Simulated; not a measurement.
# RbH (model cell, started as zinc blende): from the cell to its phonons

Wanted: phonon frequencies of RbH (model cell, started as zinc blende) and what follows from them.

Method: DFT PBE, scalar-relativistic, plane waves, PAW; PAW set soft_1.

Most raw output is cut from this account.

The structure was built from a prototype and need not be the compound's stable phase.

## (1) Starting point

Symmetry: F-43m, No. 216, cubic system. Conventional cell: a = 6.339 Å, b = 6.339 Å, c = 6.339 Å, α = 90.00°, β = 90.00°, γ = 90.00°. Rb has 4 H at 2.74 Å nearest. H has 4 Rb at 2.74 Å nearest. Farther neighbours are not listed.

As a file:

```cif
data_structure
_symmetry_space_group_name_H-M 'F-43m'
_symmetry_Int_Tables_number 216
_cell_length_a 6.3388
_cell_length_b 6.3388
_cell_length_c 6.3388
_cell_angle_alpha 90.000
_cell_angle_beta 90.000
_cell_angle_gamma 90.000
_cell_volume 254.70
loop_
_atom_site_label
_atom_site_type_symbol
_atom_site_symmetry_multiplicity
_atom_site_Wyckoff_symbol
_atom_site_fract_x
_atom_site_fract_y
_atom_site_fract_z
_atom_site_occupancy
Rb1 Rb 4 a 0.00000 0.00000 0.00000 1
H1 H 4 d 0.25000 0.25000 0.75000 1
```

## (2) Bringing the structure to rest

Harmonic phonons are second derivatives at a point where the forces vanish, and they are wanted at zero stress, so atoms and cell are relaxed first.

Input file input.yaml:

```yaml
crystal:
  lattice:
    - [0.0, 3.16942, 3.16942]
    - [3.16942, 0.0, 3.16942]
    - [3.16942, 3.16942, 0.0]
  atoms:
    - { symbol: Rb, position: [0.0, 0.0, 0.0] }
    - { symbol: H, position: [0.25, 0.25, 0.25] }
kpoints:
  mp_grid: { grid: [6, 6, 6] }
hamiltonian:
  xc: pbe
  pseudopotentials: { kind: paw, paw: { folder: soft_1 } }
scf:
  occupations: { method: gaussian, width: 0.02 }
output:
  forces: true
  stress: true
  eigenvalues: true
  write_density: true
  write_potential: true
  elf: true
  volumetric_format: npy
relax:
  adjacent_minimum: "off"
  f_tol: 0.005
  max_steps: 80
  cell: { stress_tol: 0.05 }
```

Launch:

```console
$ dft run input.yaml --threads 4 --pin off --max-ram 10240MiB --backend cpu --events-out ev --progress --plain --runs-dir out
```

The job ended after 2 s (4 threads of Intel Xeon Platinum 8488C (Sapphire Rapids), shared host; peak memory 0.48 GiB).

Step by step:

```csv
step,energy less that of the first step (eV),largest force component (eV/Å),pressure (GPa),volume (Å³)
1,0.0000,0.0000,1.21,63.68
2,-0.0213,0.0000,0.48,67.89
3,-0.0261,0.0000,0.06,71.03
4,-0.0261,0.0000,0.00,71.50
5*,-0.0275,0.0000,0.02,71.50
```

Relaxation steps marked * repeat the geometry before them on a plane-wave basis chosen anew for their cell, so energy and pressure can jump there.

The run keeps the 24 symmetry operations that it works with, so distortions that break them were not tested.

```csv
"conventional cell, symmetrised",before,after,change
a (Å),6.339,6.589,+3.9 %
b (Å),6.339,6.589,+3.9 %
c (Å),6.339,6.589,+3.9 %
volume (Å³/atom),31.84,35.75,+12.3 %
```

Final coordinates:

```xyz
2
Lattice="0.0000 3.2943 3.2943 3.2943 0.0000 3.2943 3.2943 3.2943 0.0000" Properties=species:S:1:pos:R:3 pbc="T T T"
Rb    0.0000    0.0000    0.0000
H     1.6471    1.6471    1.6471
```

This step gave:

```
pressure           : 0.02130 GPa
gap on the k-mesh  : 3.407 eV
volume per atom    : 35.75 Å³
direct gap on mesh : 3.407 eV
```

Valence density in the ac plane of a cell with a along [110], b along [-110] and c along [001] of the cube at fractional y = 0.000, with atoms of Rb and H within 0.2 Å of it. It is the smooth field of the valence electrons, not physical close to the nuclei.

Ten even steps from '0' (0.0 e/Å³) to '9' (2.0 e/Å³), each cell a mean:
```
89510000003898951000000389
86200000001488620000000148
32000011000123200001100012
00000243100000000024310000
00000264100000000026410000
00000122000000000012200000
00000000000000000000000000
00000000000000000000000000
00000000000000000000000000
00000000000000000000000000
00000000000000000000000000
00000000000000000000000000
00000000000000000000000000
00000000000000000000000000
10000000000011000000000001
54100000000255410000000025
98410000002699841000000269
79610000003887961000000388
```
Columns run along a (9.3 Å), rows up along c (6.6 Å), edges of the conventional cell, whose origin can differ from the input's. Atoms in or near the plane, at fractional coordinates: Rb at (0.50, 0.00), Rb at (0.00, 0.00), H at (0.75, 0.75), H at (0.25, 0.75).

Electrostatic potential energy in the ac plane of a cell with a along [110], b along [-110] and c along [001] of the cube at fractional y = 0.000, with atoms of Rb and H within 0.2 Å of it. With pseudopotentials it is smooth inside the atoms' cores, unlike the true potential.

Values in eV, 10 rows by 16 columns, each cell a mean:
```
-74 -21   2   5   5   3  -9 -63 -74 -21   2   5   5   3  -9 -63
 -7   0   5   3   1   5   2  -5  -7   0   5   3   1   5   2  -5
  3   5   6  -9 -18   5   5   3   3   5   6  -9 -18   5   5   3
  5   5   6   5   5   6   6   5   5   5   6   5   5   6   6   5
  5   5   5   5   5   5   5   5   5   5   5   5   5   5   5   5
  5   5   4   4   4   4   5   5   5   5   4   4   4   4   5   5
  4   4   4   4   4   4   4   4   4   4   4   4   4   4   4   4
  2   3   3   4   4   4   3   2   2   3   3   4   4   4   3   2
-17  -4   2   4   4   3  -1 -13 -17  -4   2   4   4   3  -1 -13
-86 -27   0   4   4   2 -12 -76 -86 -27   0   4   4   2 -12 -76
```
Columns run along a (9.3 Å; values clipped at the 3rd and 97th percentile), rows up along c (6.6 Å), edges of the conventional cell, whose origin can differ from the input's. Atoms in or near the plane, at fractional coordinates: Rb at (0.50, 0.00), Rb at (0.00, 0.00), H at (0.75, 0.75), H at (0.25, 0.75).

ELF in the ac plane of a cell with a along [110], b along [-110] and c along [001] of the cube at fractional y = 0.000, with atoms of Rb and H within 0.2 Å of it. It is the smooth field of the valence electrons, not physical close to the nuclei.

Values in units of 1e-1, 10 rows by 16 columns, each cell a mean:
```
 6.2  7.7  2.1  4.2  5.8  1.4  6.6  7.1  6.2  7.7  2.1  4.2  5.8  1.4  6.6  7.1
 6.8  3.2  3.6  9.5  9.9  5.7  2.1  6.1  6.8  3.2  3.6  9.5  9.9  5.7  2.1  6.1
 0.7  1.6  8.7 10.0 10.0  9.6  3.3  0.6  0.7  1.6  8.7 10.0 10.0  9.6  3.3  0.6
 0.2  3.6  9.3  9.9  9.9  9.7  5.8  0.4  0.2  3.6  9.3  9.9  9.9  9.7  5.8  0.4
 0.1  0.8  3.4  5.0  5.2  4.1  1.4  0.1  0.1  0.8  3.4  5.0  5.2  4.1  1.4  0.1
 0.1  0.1  0.1  0.3  0.3  0.2  0.1  0.1  0.1  0.1  0.1  0.3  0.3  0.2  0.1  0.1
 0.1  0.1  0.0  0.0  0.0  0.0  0.1  0.1  0.1  0.1  0.0  0.0  0.0  0.0  0.1  0.1
 1.9  0.9  0.2  0.0  0.0  0.1  0.6  1.7  1.9  0.9  0.2  0.0  0.0  0.1  0.6  1.7
 8.1  6.6  2.0  0.1  0.1  1.0  5.6  7.9  8.1  6.6  2.0  0.1  0.1  1.0  5.6  7.9
 4.7  8.4  3.8  0.4  0.5  1.9  8.0  6.2  4.7  8.4  3.8  0.4  0.5  1.9  8.0  6.2
```
Columns run along a (9.3 Å), rows up along c (6.6 Å), edges of the conventional cell, whose origin can differ from the input's. Atoms in or near the plane, at fractional coordinates: Rb at (0.50, 0.00), Rb at (0.00, 0.00), H at (0.75, 0.75), H at (0.25, 0.75).

In this step the volume went from 31.84 to 35.75 Å³/atom.

## (3) Bringing the structure to rest

The relaxation is repeated from its end on the same settings, as a check that it has come to rest.

input.yaml, the sections that differ from step 2:

```yaml
crystal:
  lattice:
    - [0.0, 3.2942885627, 3.2942885627]
    - [3.2942885627, 0.0, 3.2942885627]
    - [3.2942885627, 3.2942885627, 0.0]
  atoms:
    - { symbol: Rb, position: [0.0, 0.0, 0.0] }
    - { symbol: H, position: [0.25, 0.25, 0.25] }
output:
  forces: true
  stress: true
  eigenvalues: true
# kpoints, hamiltonian, scf, relax: as in step 2
```

The job ended after 0.71 s (4 threads; peak memory 0.46 GiB; 2.1 s of CPU time).

Little changed from the start: no atom moved by 0.005 Å and no cell edge by 0.1 %.

This step gave:

```yaml
pressure: 0.02131 GPa
```

In this step the volume went from 35.75 to 35.75 Å³/atom.

## (4) Tight relaxation

Phonons need a cell at rest on their own settings, so the relaxation is repeated with tight tolerances on forces and stress, using the mesh and the filling of the phonon run that follows.

input.yaml, the sections that differ from step 3:

```yaml
kpoints:
  mp_grid: { grid: [8, 8, 8] }
scf:
  occupations: { method: fixed }
relax:
  adjacent_minimum: "off"
  f_tol: 0.001
  max_steps: 60
  cell: { stress_tol: 0.01 }
# crystal, hamiltonian, output: as in step 3
```

The job ended after 2.2 s (4 threads; peak memory 0.48 GiB).

Little changed from the start: no atom moved by 0.005 Å and no cell edge by 0.1 %.

Numbers from this step:

- pressure: 5.12e-4 GPa
- gap on the k-mesh: 3.400 eV
- volume per atom: 35.84 Å³

The forces vanish by symmetry and the pressure is 0.001 GPa, within the tolerances set. The cell now holds 35.84 Å³/atom.

## (5) Linear response at the zone centre

The zone centre comes first: it holds the modes that light can see, as far as symmetry allows. The response to a homogeneous field gives the Born charges and the dielectric tensor, and its change with displacement the Raman tensors.

input.yaml, the sections that differ from step 4:

```yaml
crystal:
  lattice:
    - [0.0, 3.2970714613, 3.2970714613]
    - [3.2970714613, 0.0, 3.2970714613]
    - [3.2970714613, 3.2970714613, 0.0]
  atoms:
    - { symbol: Rb, position: [0.0, 0.0, 0.0] }
    - { symbol: H, position: [0.25, 0.25, 0.25] }
output:
  eigenvalues: true
phonons:
  method: dfpt
  dielectric: true
  rigid_motions: translations
  raman: true
# kpoints, hamiltonian, scf: as in step 4
# relax: removed
```

It took 22 s on 4 threads; peak memory 0.77 GiB.

Numbers from this step:

```
sum-rule residual before enforcement                    : 2.51e-4 eV/Å²
miss of the charge sum rule                             : 3.84e-5 e
point group                                             : -43m
highest optical mode at the zone centre (no LO-TO term) : 477.8 cm⁻¹
lowest optical zone-centre mode                         : 477.8 cm⁻¹
mean high-frequency dielectric constant                 : 2.373
largest Born charge (third of the trace)                : 0.9594 e
mean static dielectric constant                         : 5.151
top of the zone-centre spectrum with the field          : 703.9 cm⁻¹
```

Without the LO-TO term. Patterns of degenerate modes are one choice out of their space. Modes at Γ, with each element's share of the kinetic energy:

```csv
mode,frequency (cm⁻¹),symmetry,Rb %,H %
1,0.0,acoustic,99,1
2,0.0,acoustic,99,1
3,0.0,acoustic,99,1
4,477.8,T2,1,99
5,477.8,T2,1,99
6,477.8,T2,1,99
```

Displacements in mode 5 (477.8 cm⁻¹), the largest set to 1:
```
Rb1  0.00 -0.01  0.00
H2   0.00  1.00  0.00
```

Optical modes at the zone centre, without and with the macroscopic field of the longitudinal modes; each column is sorted by frequency, so a row need not hold one and the same mode. Modes with and without the field, by row:

```csv
rank among optical modes,no field (cm⁻¹),"q along (1, 0, 0) (cm⁻¹)"
1,477.8,477.8
2,477.8,477.8
3,477.8,703.9
```

Born charge (rows field, columns displacement) (e), principal values of the symmetric part by kind of site:

```csv
atom,atoms with these values,low,middle,high,mean
Rb1,1,0.9594,0.9594,0.9594,0.9594
H2,1,-0.9594,-0.9594,-0.9594,-0.9594
```

In full for Rb1:

```
0.9594 0.0000 0.0000
0.0000 0.9594 0.0000
0.0000 0.0000 0.9594
```

High-frequency dielectric tensor:

```
2.37 0.00 0.00
0.00 2.37 0.00
0.00 0.00 2.37
```

Static dielectric tensor (ions relaxed, fixed cell):

```
5.15 0.00 0.00
0.00 5.15 0.00
0.00 0.00 5.15
```

Transverse modes. Infrared lines, with heights relative to the strongest:

```csv
position (cm⁻¹),label,relative intensity
478,T2,100
```

Activity x (w_L - w)^4 (n + 1)/w, 532 nm, 300 K; modes without the macroscopic field alone. Raman lines, with heights relative to the strongest:

```csv
position (cm⁻¹),label,relative intensity
478,T2,100
```

Static second-order susceptibility (pm/V), twice the coefficient d of second-harmonic generation. Second order susceptibility, by row:

```csv
field along,xx,yy,zz,yz,xz,xy
x,0,0,0,7.25,0,0
y,0,0,0,0,7.25,0
z,0,0,0,0,0,7.25
```

Before it was imposed, the acoustic sum rule was missed by 2.5e-4 eV/Å² and the charge sum rule by 3.8e-5 e. Small misses are needed for a sound result but don't prove that mesh and cutoff are converged. The lowest optical mode is real, 478 cm⁻¹.

## (6) The dispersion

Stability and thermal properties need the whole zone. Linear response on a 4×4×4 q mesh gives force constants as far as a supercell of that size would, and the tensors from the zone-centre run are typed in so that the long-range dipole term is interpolated apart.

input.yaml, the sections that differ from step 5:

```yaml
phonons:
  method: dfpt
  qmesh: [4, 4, 4]
  temperatures: { t_max: 1000, t_step: 50 }
  qpath:
    path:
      - [[0.0, 0.0, 0.0], [-0.5, -0.5, 0.0], [-0.375, -0.375, 0.25]]
      - [[-0.375, 0.0, 0.375], [0.0, 0.0, 0.0], [0.0, 0.0, 0.5], [-0.5, -0.25, 0.25], [-0.5, -0.5, 0.0]]
    npoints: 10
  non_analytic_term:
    high_frequency_dielectric_tensor: [[2.3735, 0.0, 0.0], [0.0, 2.3735, 0.0], [0.0, 0.0, 2.3735]]
    born_effective_charges:
      - { species: Rb, tensor: [[0.9594, 0.0, 0.0], [0.0, 0.9594, 0.0], [0.0, 0.0, 0.9594]] }
      - { species: H, tensor: [[-0.9594, 0.0, 0.0], [0.0, -0.9594, 0.0], [0.0, 0.0, -0.9594]] }
    source: "zone-centre run at this cell"
# crystal, kpoints, hamiltonian, scf, output: as in step 5
```

Wall time 39 s (4 threads); peak memory 1.1 GiB.

Numbers from this step:

| Quantity | Value |
| --- | --- |
| sum-rule residual before enforcement | 2.69e-4 eV/Å² |
| lowest frequency on the path | 0 cm⁻¹ |
| highest frequency on the path or at a solved wavevector | 703.9 cm⁻¹ |
| mean frequency | 301.2 cm⁻¹ |
| Debye temperature (second moment) | 734 K |
| logarithmic mean frequency | 161.5 cm⁻¹ |
| lowest mode on the q mesh (acoustic modes at Γ apart) | 19.72 cm⁻¹ |
| zero-point energy per atom | 56.01 meV |
| heat capacity at 300 K | 19.61 J/(mol atoms K) |
| vibrational entropy at 300 K | 34.46 J/(mol atoms K) |
| edges of the widest gap between branches, on path and mesh | 85.9, 477.8 cm⁻¹ |

Frequencies (cm⁻¹) solved at each irreducible wavevector; negative means imaginary. Frequencies by wavevector, by row:

```csv
q in reciprocal lattice units,star,mode 1,mode 2,mode 3,mode 4,mode 5,mode 6
0 0 0,1,0,0,0,477.8,477.8,477.8
0 0 0.25,8,19.7,19.7,57.4,478.3,478.3,684.6
0 0 -0.5,4,28,28,85.9,478.9,478.9,663.4
0 0.25 0.25,6,35,35,52.5,484.1,484.1,689.1
0 0.25 -0.5,24,41.5,55.4,76.6,484.2,523.4,647
0 0.25 -0.25,12,30,56.1,71,478.4,531.2,644.1
0 -0.5 -0.5,3,51,51,80.4,489.4,489.4,672
0.25 -0.5 -0.25,6,59.7,67.9,68.6,492.7,560.4,612.9
```

Interpolated from a 4×4×4 q mesh, with the LO-TO term (at Γ the limit along the path; where Γ stands inside the path, tables give the limit on arrival). The phonon branches at the labelled points (cm⁻¹):

```csv
point,branch 1,branch 2,branch 3,branch 4,branch 5,branch 6
Γ,0,0,0,478,478,704
halfway,35,35,52,484,484,689
X,51,51,80,489,489,672
halfway,49,58,79,488,505,661
U,45,69,74,484,540,635
jump to K,45,69,74,484,540,635
halfway,21,44,60,478,502,670
Γ,0,0,0,478,478,704
halfway,20,20,57,478,478,685
L,28,28,86,479,479,663
halfway,40,53,80,483,534,635
W,60,68,69,493,560,613
halfway,56,57,77,491,516,651
X,51,51,80,489,489,672
```

[end of part 1 of 2]

[Logs are printed without paths, hosts, clocks, repeated set-up lines and the standing remarks that a program may print on its own settings, such as how far it seeks lower states.]

[Hosts, paths, dates, database ids (printed as entryN), source tags and the programs' standing remarks are cut or masked in the printed files.]
